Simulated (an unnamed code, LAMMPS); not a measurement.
# Glassy 68GeO2-29SrO-3Gd2O3 (mol %) (105 atoms): a short ab initio trajectory, part 3 of 3

Wanted: a short trajectory of glassy 68GeO2-29SrO-3Gd2O3 (mol %) (105 atoms) with its pair distributions.

unnamed code; Kohn-Sham DFT, PBE, PAW (set soft_2), plane waves.

The cell: 26 Ge, 11 Sr, 2 Gd and 66 O. The quench rate of 20 K/ps is orders of magnitude faster than experiment. The starting topology of bonds comes from the classical model. Without a Hubbard term or exact exchange, open shells on Gd are likely too delocalised. The Brillouin zone is sampled at Γ only, in a cell whose shortest periodic width is 12 Å.

So far, density (g/cm³): step 4 (structure statistics late in the run) 4.23.

## Step 5: Single point at the last frame (continued)

Spin density in the ab plane at fractional z = 0.511, with atoms of Ge and Sr and Gd and O within 0.2 Å of it.

Ten even steps from '0' (-11 e/Å³) to '9' (10 e/Å³), each cell a mean:
```
555555555555555556897555555555555
555555555555555555897555555555555
555555555555555555555555555555555
555555555555555555555555555555555
555555555555555555555555555555555
555555555555555555555555555555555
555555555555555555555555555555555
555555555555555555555555555555555
555555555555555555555555555555555
555555555555555555555555555555555
555555555555555555555555555555555
555555555555555555555555555555555
555555555555555555555555555555555
555555555555555555555555555555555
555555555555555555555555555555555
555555555555555555555555555555555
555555555555555555555555555555555
555555555555555555555555544555555
555555555555555555555555410355555
555555555555555555555555432455555
555555555555555555555555555555555
555555555555555555555555555555555
555555555555555555555555555555555
555555555555555555555555555555555
```
Columns run along a (11.8 Å), rows up along b (11.8 Å). Atoms in or near the plane, at fractional coordinates: Ge at (0.82, 0.75), Sr at (0.08, 0.87), Gd at (0.78, 0.21), Gd at (0.58, 0.95), O at (0.82, 0.60), O at (0.46, 0.12), O at (0.62, 0.31), O at (0.17, 0.27).

Valence density in the ab plane at fractional z = 0.511, with atoms of Ge and Sr and Gd and O within 0.2 Å of it. It is the smooth field of the valence electrons, not physical close to the nuclei.

Ten steps, logarithmic in the rise over the least value, from '0' (0 e/Å³) to '9' (31 e/Å³), each cell a mean:
```
011111100000000025776410000000000
234421000000111125776410000000000
344442000001233212443222100000001
244431000122333100111344311100001
123221111255321000001355434531100
000001232244310000000234348962100
000002443211100000000011137852000
000001332100000000000000013321000
000000010000000001110000135542000
000000000000000123431000136652100
000000000000000135542000024432000
000000000000000023431000001111000
000000011100000001110000000122100
000000135421000000000000001344210
000000257631111000012100012565310
000012234321111111245421002344200
000245531101112332356631122211000
000256641000012564234422456420000
001234420000012342111113677631000
112221100000013331000002567531011
222321000000135652100001233210122
111111100000135652100000000000112
000112210000012321111000000000000
000011210000000013454200000000000
```
Columns run along a (11.8 Å), rows up along b (11.8 Å). Atoms in or near the plane, at fractional coordinates: Ge at (0.82, 0.75), Sr at (0.08, 0.87), Gd at (0.78, 0.21), Gd at (0.58, 0.95), O at (0.82, 0.60), O at (0.46, 0.12), O at (0.62, 0.31), O at (0.17, 0.27).

Mean intrinsic-atomic-orbital charges: Gd +1.12, Ge +1.44, O -0.90, Sr +1.78 e. The cell holds a total moment of 0 μB, from site moments of up to 6.8 μB that point both ways; no search proves this magnetic order the lowest.

A closer look about Ge9, which has 5 bonded neighbours where the commonest count for Ge is 4: 13 atoms, nearest first, numbered in the order of the input, with positions taken from that point.

```
atom      x      y      z  distance (Å)  bonds  intrinsic-atomic-orbital charge (e)  moment (μB)     Fx     Fy  Fz (eV/Å)
 Ge9   0.00   0.00   0.00          0.00      5                                 1.43         0.00  -0.15  -1.75       1.58
 O93   0.89   1.53  -0.01          1.77      3                                -0.88         0.00   1.50   1.63      -1.08
O102  -1.74   0.41   0.04          1.79      4                                -0.97         0.00  -1.62  -0.60       0.29
O105  -0.10  -0.49  -1.77          1.84      3                                -0.84         0.00   0.16  -0.35       0.36
 O53   0.00   0.06   1.89          1.89      3                                -0.88         0.00  -0.81   0.17      -0.56
 O58   0.05  -1.98   0.48          2.03      3                                -0.90         0.00   0.91  -0.49      -0.26
 Ge4   1.58  -0.35   2.57          3.04      4                                 1.47         0.00   0.06   3.01      -1.51
 O79   2.81   0.06   1.23          3.06      2                                -0.82         0.00  -0.16  -0.81       0.49
Ge17   2.81   1.39   0.00          3.14      6                                 1.41         0.00  -0.46   0.75       0.51
Ge16   1.34  -0.31  -2.85          3.16      4                                 1.45         0.00  -0.78   0.90       0.79
 O43   2.66   0.35  -1.80          3.23      3                                -0.93         0.00   0.98  -0.10       0.24
Ge25  -2.45   2.14  -0.05          3.25      4                                 1.39         0.00  -0.93  -1.44       0.17
Sr37  -2.45  -2.19   0.00          3.29      7                                 1.78         0.00   0.76  -1.17       0.68
```

The column of bonds counts only the pairs O-Ge within 2.27 Å, O-Sr within 3.12 Å, O-Gd within 3.07 Å; other neighbours, such as metal atoms beside each other in a compound, aren't counted, and periodic images can show an atom twice.

## Step 6: What came out

- mean temperature, second half: 624.5 K
- temperature swing, second half: 27.71 K
- free energy per atom: -1969.5668 eV/atom
- pressure: -2.069 GPa
- r.m.s. force component: 1.014 eV/Å
- gap (highest filled to lowest empty level): 1.331 eV
- wall time of the 2 DFT runs: 6.8 min

In words: Over the second half of 50 fs the temperature averages 624 K with swings of 28 K r.m.s. The count of bonds goes from 185 in the first frame to 187 in the last, by one set of cutoffs: 1 pairs passed out of them and 3 came within. The run spans 0.05 ps, too short for its means to be equilibrium values. With the cutoffs above, all Gd atoms have 6, 88 % of Ge atoms have 4, 47 % of O atoms have 3 and 45 % of Sr atoms have 6 bonded neighbours. Counting bonds to Ge alone, not to Gd, 64 % of the oxygens join two of these atoms and 36 % one. The highest filled and lowest empty levels differ by 1.33 eV (at Γ alone); a semilocal functional tends to put such gaps too low. In a disordered cell it changes from sample to sample, and tail or defect levels can set it.

The cell holds a total moment of 0 μB, from site moments of up to 6.8 μB that point both ways; no search proves this magnetic order the lowest.

What to keep in mind: The starting topology of bonds comes from the classical model; in DFT 1 of its 185 bonded pairs passed out of the cutoffs and 3 came within them. The run was spin polarised, started with 1 moments up and 1 down in a pattern of our own, ending at 0.0 μB in the cell; that starting order needn't be the real material's, and it bears on forces, charges and levels. The pressure of -2.1 GPa is that of one thermal frame at a volume set beforehand, without the kinetic term.

Measured cost of this study's runs, whether or not they are used above (Sr11Gd2Ge26O66, 105 atoms), on shared hosts:

| program | run | level | k-mesh | cutoff | hardware | wall time |
| --- | --- | --- | --- | --- | --- | --- |
| unnamed code | dynamics of 50 steps | PBE, spin-polarised | 1×1×1 | 420 eV | 8 threads of AMD EPYC 9R45 (Zen 5) | 5.8 min |
| unnamed code | SCF and DOS | PBE, spin-polarised | 1×1×1 | 420 eV | 8 threads of AMD EPYC 9R45 (Zen 5) | 57 s |

[Logs are printed without paths, hosts, clocks, repeated set-up lines and the standing remarks that a program may print on its own settings, such as how far it seeks lower states.]

[Hosts, paths, dates, database ids (printed as entryN), source tags and the programs' standing remarks are cut or masked in the printed files.]
